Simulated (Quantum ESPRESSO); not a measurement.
# NiSb: valence-band photoemission

Aim: the valence spectrum of NiSb from He I to hard X-rays, and which orbitals make each feature.

Calculated with Quantum ESPRESSO 7.5; DFT, PBE, plane waves, ultrasoft GBRV pseudopotentials, scalar-relativistic, in the first sound run; inputs show where later runs differ.

The database entry behind the starting cell differs from later determinations by our own check (c about 0.3 % short), so it need not match the best structure at ambient conditions.

## Step 1: The structure

It takes space group P6_3/mmc (No. 194, hexagonal). The conventional cell has a = 3.928 Å, b = 3.928 Å, c = 5.120 Å, α = 90.00°, β = 90.00°, γ = 120.00°. Nearest to Sb lie 6 Ni at 2.60 Å. Ni has 2 Ni at 2.56 Å and 6 Sb at 2.60 Å nearest. Farther neighbours are not listed.

## Step 2: The base run: self-consistent run

First the self-consistent run; potential, DOS and bands follow from it in later steps.

The input, scf.in:

```
&control
  calculation = 'scf'
  prefix = 'pes'
  outdir = './tmp'
  pseudo_dir = './pp'
  tprnfor = .true.
  tstress = .true.
/
&system
  ibrav = 0
  nat = 4
  ntyp = 2
  ecutwfc = 40.0
  ecutrho = 200.0
  occupations = 'smearing'
  nbnd = 46
  smearing = 'fd'
  degauss = 0.00367
  nspin = 2
  starting_magnetization(2) = 0.056
/
&electrons
  conv_thr = 2.4e-08
  mixing_beta = 0.3
  electron_maxstep = 120
/
ATOMIC_SPECIES
Sb 121.7600 sb_pbe_v1.4.uspp.F.UPF
Ni 58.6934 ni_pbe_v1.4.uspp.F.UPF
CELL_PARAMETERS angstrom
 3.928000000 0.000000000 0.000000000
 -1.964000000 3.401747786 0.000000000
 0.000000000 0.000000000 5.120000000
ATOMIC_POSITIONS crystal
Sb 0.666666667 0.333333333 0.750000000
Sb 0.333333333 0.666666667 0.250000000
Ni 0.000000000 0.000000000 0.500000000
Ni 0.000000000 0.000000000 0.000000000
K_POINTS automatic
12 12 8 0 0 0
```

Launch:

```
> OMP_NUM_THREADS=1 mpirun -n 4 pw.x -nk 4 -in scf.in > scf.out
```

Log:

```text
Program PWSCF v.7.5 starts

     This program is part of the open-source Quantum ESPRESSO suite
     for quantum simulation of materials; please cite
         "P. Giannozzi et al., J. Phys.:Condens. Matter 21 395502 (2009);
         "P. Giannozzi et al., J. Phys.:Condens. Matter 29 465901 (2017);
         "P. Giannozzi et al., J. Chem. Phys. 152 154105 (2020);
          URL
     in publications or presentations arising from this work. More details at

     Parallel version (MPI & OpenMP), running on       4 processor cores
     Number of MPI processes:                 4
     Threads/MPI process:                     1

     MPI processes distributed on     1 nodes
     20137 MiB available memory on the printing compute node when the environment starts

     Current dimensions of program PWSCF are:
     Max number of different atomic species (ntypx) = 10
     Max number of k-points (npk) =  40000
     Max angular momentum in pseudopotentials (lmaxx) =  4
     Message from routine setup:
     using ibrav=0 with symmetry is DISCOURAGED, use correct ibrav instead

     K-points division:     npool     =       4
     Subspace diagonalization in iterative solution of the eigenvalue problem:
     a serial algorithm will be used

     G-vector sticks info
     --------------------
     sticks:   dense  smooth     PW     G-vecs:    dense   smooth      PW
     Sum         757     595    187                22051    15777    2667

     Using Slab Decomposition

     bravais-lattice index     =            0
     lattice parameter (alat)  =       7.4228  a.u.
     unit-cell volume          =     461.6790 (a.u.)^3
     number of atoms/cell      =            4
     number of atomic types    =            2
     number of electrons       =        66.00
     number of Kohn-Sham states=           46
     kinetic-energy cutoff     =      40.0000  Ry
     charge density cutoff     =     200.0000  Ry
     scf convergence threshold =      2.4E-08
     mixing beta               =       0.3000
     number of iterations used =            8  plain     mixing
     Exchange-correlation=  SLA  PW   PBX  PBC
                           (   1   4   3   4   0   0   0)

     celldm(1)=   7.422844  celldm(2)=   0.000000  celldm(3)=   0.000000
     celldm(4)=   0.000000  celldm(5)=   0.000000  celldm(6)=   0.000000

     crystal axes: (cart. coord. in units of alat)
               a(1) = (   1.000000   0.000000   0.000000 )
               a(2) = (  -0.500000   0.866025   0.000000 )
               a(3) = (   0.000000   0.000000   1.303462 )

     reciprocal axes: (cart. coord. in units 2 pi/alat)
               b(1) = (  1.000000  0.577350 -0.000000 )
               b(2) = (  0.000000  1.154701  0.000000 )
               b(3) = (  0.000000 -0.000000  0.767187 )

     PseudoPot. # 1 for Sb read from file:
     ./pp/sb_pbe_v1.4.uspp.F.UPF
     Pseudo is Ultrasoft + core correction, Zval = 15.0
     Generated by new atomic code, or converted to UPF format
     Using radial grid of  891 points,  6 beta functions with:
                l(1) =   0
                l(2) =   0
                l(3) =   1
                l(4) =   1
                l(5) =   2
                l(6) =   2
     Q(r) pseudized with  8 coefficients,  rinner =    1.350   1.350   1.350
                                                       1.350   1.350

     PseudoPot. # 2 for Ni read from file:
     ./pp/ni_pbe_v1.4.uspp.F.UPF
     Pseudo is Ultrasoft + core correction, Zval = 18.0
     Generated by new atomic code, or converted to UPF format
     Using radial grid of  865 points,  6 beta functions with:
                l(1) =   0
                l(2) =   0
                l(3) =   1
                l(4) =   1
                l(5) =   2
                l(6) =   2
     Q(r) pseudized with 10 coefficients,  rinner =    0.980   0.980   0.980
                                                       0.980   0.980

     atomic species   valence    mass     pseudopotential
     Sb               15.00   121.76000     Sb( 1.00)
     Ni               18.00    58.69340     Ni( 1.00)

     Starting magnetic structure
     atomic species   magnetization
     Sb              0.000
     Ni              0.056

     24 Sym. Ops., with inversion, found (12 have fractional translation)

   Cartesian axes

     site n.     atom                  positions (alat units)
         1        Sb     tau(   1) = (   0.5000000   0.2886751   0.9775967  )
         2        Sb     tau(   2) = (  -0.0000000   0.5773503   0.3258656  )
         3        Ni     tau(   3) = (   0.0000000   0.0000000   0.6517312  )
         4        Ni     tau(   4) = (   0.0000000   0.0000000   0.0000000  )

     number of k points=    95  Fermi-Dirac smearing, width (Ry)=  0.0037
                       cart. coord. in units 2pi/alat
        k(    1) = (   0.0000000   0.0000000   0.0000000), wk =   0.0008681
        k(    2) = (   0.0000000   0.0000000   0.0958984), wk =   0.0017361
        k(    3) = (   0.0000000   0.0000000   0.1917969), wk =   0.0017361
        k(    4) = (   0.0000000   0.0000000   0.2876953), wk =   0.0017361
        k(    5) = (   0.0000000   0.0000000  -0.3835937), wk =   0.0008681
        k(    6) = (   0.0000000   0.0962250   0.0000000), wk =   0.0052083
        k(    7) = (   0.0000000   0.0962250   0.0958984), wk =   0.0104167
        k(    8) = (   0.0000000   0.0962250   0.1917969), wk =   0.0104167
        k(    9) = (   0.0000000   0.0962250   0.2876953), wk =   0.0104167
        k(   10) = (   0.0000000   0.0962250  -0.3835937), wk =   0.0052083
        k(   11) = (   0.0000000   0.1924501   0.0000000), wk =   0.0052083
        k(   12) = (   0.0000000   0.1924501   0.0958984), wk =   0.0104167
        k(   13) = (   0.0000000   0.1924501   0.1917969), wk =   0.0104167
        k(   14) = (   0.0000000   0.1924501   0.2876953), wk =   0.0104167
        k(   15) = (   0.0000000   0.1924501  -0.3835937), wk =   0.0052083
        k(   16) = (   0.0000000   0.2886751   0.0000000), wk =   0.0052083
[...]
k(   88) = (   0.2500000   0.5292377   0.1917969), wk =   0.0208333
        k(   89) = (   0.2500000   0.5292377   0.2876953), wk =   0.0208333
        k(   90) = (   0.2500000   0.5292377  -0.3835937), wk =   0.0104167
        k(   91) = (   0.3333333   0.5773503   0.0000000), wk =   0.0017361
        k(   92) = (   0.3333333   0.5773503   0.0958984), wk =   0.0034722
        k(   93) = (   0.3333333   0.5773503   0.1917969), wk =   0.0034722
        k(   94) = (   0.3333333   0.5773503   0.2876953), wk =   0.0034722
[...]
total cpu time spent up to now is       32.0 secs

     total energy              =   -1054.75865440 Ry
     estimated scf accuracy    <       6.60928454 Ry

     total magnetization       =     0.06 Bohr mag/cell
     absolute magnetization    =     0.14 Bohr mag/cell

     iteration #  4     ecut=    40.00 Ry     beta= 0.30
     Davidson diagonalization with overlap
     ethr =  1.00E-02,  avg # of iterations =  2.0

     total cpu time spent up to now is       38.7 secs

     total energy              =   -1054.33676225 Ry
     estimated scf accuracy    <       7.69377587 Ry

     total magnetization       =     0.45 Bohr mag/cell
     absolute magnetization    =     0.57 Bohr mag/cell

     iteration #  5     ecut=    40.00 Ry     beta= 0.30
     Davidson diagonalization with overlap
     ethr =  1.00E-02,  avg # of iterations =  2.0

     total cpu time spent up to now is       45.5 secs

     total energy              =   -1056.20113184 Ry
     estimated scf accuracy    <       4.55010492 Ry

     total magnetization       =     0.03 Bohr mag/cell
     absolute magnetization    =     0.10 Bohr mag/cell

     iteration #  6     ecut=    40.00 Ry     beta= 0.30
     Davidson diagonalization with overlap
     ethr =  6.89E-03,  avg # of iterations =  1.0

     total cpu time spent up to now is       51.2 secs

     total energy              =   -1056.51323457 Ry
     estimated scf accuracy    <       0.17518163 Ry

     total magnetization       =     0.09 Bohr mag/cell
     absolute magnetization    =     0.19 Bohr mag/cell

     iteration #  7     ecut=    40.00 Ry     beta= 0.30
     Davidson diagonalization with overlap
     ethr =  2.65E-04,  avg # of iterations =  3.5

     total cpu time spent up to now is       58.5 secs

     total energy              =   -1056.52086789 Ry
     estimated scf accuracy    <       0.01712239 Ry

     total magnetization       =     0.06 Bohr mag/cell
     absolute magnetization    =     0.13 Bohr mag/cell

     iteration #  8     ecut=    40.00 Ry     beta= 0.30
     Davidson diagonalization with overlap
     ethr =  2.59E-05,  avg # of iterations =  4.1

     total cpu time spent up to now is       66.5 secs

     total energy              =   -1056.51432500 Ry
     estimated scf accuracy    <       0.05791965 Ry

     total magnetization       =     0.07 Bohr mag/cell
     absolute magnetization    =     0.11 Bohr mag/cell

     iteration #  9     ecut=    40.00 Ry     beta= 0.30
     Davidson diagonalization with overlap
     ethr =  2.59E-05,  avg # of iterations =  2.1

     total cpu time spent up to now is       73.5 secs

     total energy              =   -1056.52514848 Ry
     estimated scf accuracy    <       0.02909909 Ry

     total magnetization       =     0.02 Bohr mag/cell
     absolute magnetization    =     0.05 Bohr mag/cell

     iteration # 10     ecut=    40.00 Ry     beta= 0.30
     Davidson diagonalization with overlap
     ethr =  2.59E-05,  avg # of iterations =  1.1

     total cpu time spent up to now is       79.3 secs

     total energy              =   -1056.52767222 Ry
     estimated scf accuracy    <       0.00021371 Ry

     total magnetization       =     0.01 Bohr mag/cell
     absolute magnetization    =     0.04 Bohr mag/cell

     iteration # 11     ecut=    40.00 Ry     beta= 0.30
     Davidson diagonalization with overlap
     ethr =  3.24E-07,  avg # of iterations =  2.7

     total cpu time spent up to now is       86.6 secs

     total energy              =   -1056.52712496 Ry
     estimated scf accuracy    <       0.00205276 Ry

     total magnetization       =    -0.00 Bohr mag/cell
     absolute magnetization    =     0.01 Bohr mag/cell

     iteration # 12     ecut=    40.00 Ry     beta= 0.30
     Davidson diagonalization with overlap
     ethr =  3.24E-07,  avg # of iterations =  3.1

     total cpu time spent up to now is       94.4 secs

     total energy              =   -1056.52753654 Ry
     estimated scf accuracy    <       0.00129018 Ry

     total magnetization       =    -0.00 Bohr mag/cell
     absolute magnetization    =     0.00 Bohr mag/cell

     iteration # 13     ecut=    40.00 Ry     beta= 0.30
     Davidson diagonalization with overlap
     ethr =  3.24E-07,  avg # of iterations =  2.0

     total cpu time spent up to now is      101.0 secs

     total energy              =   -1056.52761390 Ry
     estimated scf accuracy    <       0.00004627 Ry

     total magnetization       =    -0.00 Bohr mag/cell
     absolute magnetization    =     0.00 Bohr mag/cell

     iteration # 14     ecut=    40.00 Ry     beta= 0.30
     Davidson diagonalization with overlap
     ethr =  7.01E-08,  avg # of iterations =  1.1

     total cpu time spent up to now is      106.8 secs

     total energy              =   -1056.52761337 Ry
     estimated scf accuracy    <       0.00000885 Ry

     total magnetization       =     0.00 Bohr mag/cell
     absolute magnetization    =     0.00 Bohr mag/cell

     iteration # 15     ecut=    40.00 Ry     beta= 0.30
     Davidson diagonalization with overlap
     ethr =  1.34E-08,  avg # of iterations =  1.7

     total cpu time spent up to now is      113.3 secs

     total energy              =   -1056.52761478 Ry
     estimated scf accuracy    <       0.00000084 Ry

     total magnetization       =    -0.00 Bohr mag/cell
     absolute magnetization    =     0.00 Bohr mag/cell

     iteration # 16     ecut=    40.00 Ry     beta= 0.30
     Davidson diagonalization with overlap
     ethr =  1.27E-09,  avg # of iterations =  1.6

     Magnetic moment per site  (integrated on atomic sphere of radius R)
     atom   1 (R=0.273)  charge= 11.9705  magn=  0.0000
     atom   2 (R=0.273)  charge= 11.9705  magn=  0.0000
     atom   3 (R=0.269)  charge= 16.9364  magn=  0.0000
     atom   4 (R=0.269)  charge= 16.9364  magn=  0.0000

     total cpu time spent up to now is      119.9 secs

     End of self-consistent calculation

     Number of k-points >= 100: set verbosity='high' to print the bands.

     the Fermi energy is    15.3861 ev

!    total energy              =   -1056.52761494 Ry
     estimated scf accuracy    <          2.8E-09 Ry
     smearing contrib. (-TS)   =      -0.00106811 Ry
     internal energy E=F+TS    =   -1056.52654683 Ry

     The total energy is F=E-TS. E is the sum of the following terms:
     one-electron contribution =    -621.99056416 Ry
     hartree contribution      =     353.24360887 Ry
     xc contribution           =    -159.63008565 Ry
     ewald contribution        =    -628.14950588 Ry

     total magnetization       =    -0.00 Bohr mag/cell
     absolute magnetization    =     0.00 Bohr mag/cell

     convergence has been achieved in  16 iterations

     Forces acting on atoms (cartesian axes, Ry/au):

     atom    1 type  1   force =    -0.00000000   -0.00000000    0.00000000
     atom    2 type  1   force =     0.00000000    0.00000000   -0.00000000
     atom    3 type  2   force =     0.00000000    0.00000000    0.00000000
     atom    4 type  2   force =    -0.00000000   -0.00000000    0.00000000

     Total force =     0.000000     Total SCF correction =     0.000000

     Computing stress (Cartesian axis) and pressure

          total   stress  (Ry/bohr**3)                   (kbar)     P=       18.88
   0.00014269   0.00000000   0.00000000           20.99        0.00        0.00
   0.00000000   0.00014269   0.00000000            0.00       20.99        0.00
  -0.00000000   0.00000000   0.00009958           -0.00        0.00       14.65

     XML data file, charge density, pseudopotentials, collected wavefunctions

     Called by init_run:

     Called by electrons:

     Called by c_bands:

     Called by *egterg:

     Called by h_psi:
                                        0.00s GPU  (    2708 calls)

     General routines

     Parallel routines

=------------------------------------------------------------------------------=
   JOB DONE.
=------------------------------------------------------------------------------=
```

The job ended after 2.1 min (4 MPI ranks of Arm Neoverse V1, shared host; 8.3 min of CPU time).

This step gave:

| Property | Result |
| --- | --- |
| free energy | -14374.7905 eV |
| Fermi energy | 15.39 eV |
| pressure | 1.888 GPa |

The run ends at a pressure of 1.89 GPa.

[end of part 1 of 16]

[Logs are printed without paths, hosts, clocks, repeated set-up lines and the standing remarks that a program may print on its own settings, such as how far it seeks lower states.]

[Hosts, paths, dates, database ids (printed as entryN), source tags and the programs' standing remarks are cut or masked in the printed files.]

[Maps of the electrostatic potential energy from the unnamed code leave out the sawtooth potential of an applied field or a dipole correction, so their vacuum need not be flat; work functions include it.]

[Peak lists hold at most the 14 tallest peaks of each spectrum; further lines can be left out.]
